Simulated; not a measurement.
## PbF2 monolayer (1T), mode at q = (0.333, 0.333, 0) of 57.3i cm⁻¹, pattern of space group no. 147: energy from the parent against largest atomic shift, fitted and tested on a withheld row

System: PbF2 monolayer (1T), mode at q = (0.333, 0.333, 0) of 57.3i cm⁻¹, pattern of space group no. 147, 3 Pb and 6 F in the cell. Cell as run: a = 6.793, b = 6.793, c = 27.600 Å, angles 90.0, 90.0, 60.0°, 9 atoms. From the study “PbF2 monolayer (1T): a soft mode frozen in”.

Method: DFT PBEsol, scalar-relativistic, plane waves, PAW. Settings shared by all rows: cutoff 420 eV. Each path keeps the symmetry of its pattern, so a lower phase may lie along a pattern not tried. In a sheet or slab the interpolated bending branch near Γ is rough, since the rotational sum rule isn't imposed. Spin-orbit coupling is left out, which can matter for the heavy elements here. The starting cell was built on a prototype and not taken from a measurement.

Computed values, one withheld:

```csv
largest atomic shift (Å),energy from the parent (meV/atom)
0,0.00
0.04,-0.28
0.08,-1.09
0.14,-3.12
0.22,-6.63
0.32,?
0.45,-9.05
0.6,7.78
```

What energy from the parent should the row at largest atomic shift = 0.32 Å hold? Fit a suitable law to the other rows.

**Law.** Measured from the parent, where it is zero, the energy is expanded in even powers of the amplitude, as for a mode whose two signs are alike. In symbols, E = c2 u² + c4 u⁴ + c6 u⁶, with energy from the parent in meV/atom.

**Fit.** Least squares on 6 rows gives c2 = -172.159, c4 = 746.841 and c6 = -579.421.

```csv
largest atomic shift (Å),computed,fit,computed − fit
0.04,-0.28,-0.274,-0.006
0.08,-1.09,-1.071,-0.019
0.14,-3.12,-3.092,-0.028
0.22,-6.63,-6.649,0.019
0.45,-9.05,-9.048,-0.002
0.6,7.78,7.780,0.000
```

The quadratic term is negative, so the parent is unstable along this mode; the fit's minimum lies at u = 0.37 Å, 11.1 meV/atom down.

**Prediction.** At largest atomic shift = 0.32 Å the law predicts -10.420 meV/atom. The computed value is -10.28 meV/atom, 0.140 above the prediction (1.3 % of it). The row lies between fitted rows, so this is an interpolation. The miss is 8.8 times the rms residual of the fit, 0.016.

Wall times in the study that this comes from, which may hold more runs than are used here (PBEsol, PbF2, cutoff 420 eV), all on 8 threads of Intel Xeon Platinum 8488C (Sapphire Rapids), shared host:

| run | atoms | k-mesh | q-mesh | runs | wall time |
| --- | --- | --- | --- | --- | --- |
| SCF | 3 | 6×6×1 | – | 1 | 0.67 s |
| cell relaxation | 3 | 6×6×1 | – | 1 | 6.7 s |
| cell relaxation | 3 | 9×9×1 | – | 2 | 1.9 to 2.8 s each |
| DFPT phonons and Raman tensors | 3 | 9×9×1 | – | 1 | 72 s |
| DFPT phonons | 3 | 9×9×1 | 3×3×1 | 1 | 50 s |
| SCF | 9 | 6×6×1 | – | 8 | 3.7 to 5.5 s each |

[Logs are printed without paths, hosts, clocks, repeated set-up lines and the standing remarks that a program may print on its own settings, such as how far it seeks lower states.]

[Hosts, paths, dates, database ids (printed as entryN), source tags and the programs' standing remarks are cut or masked in the printed files.]
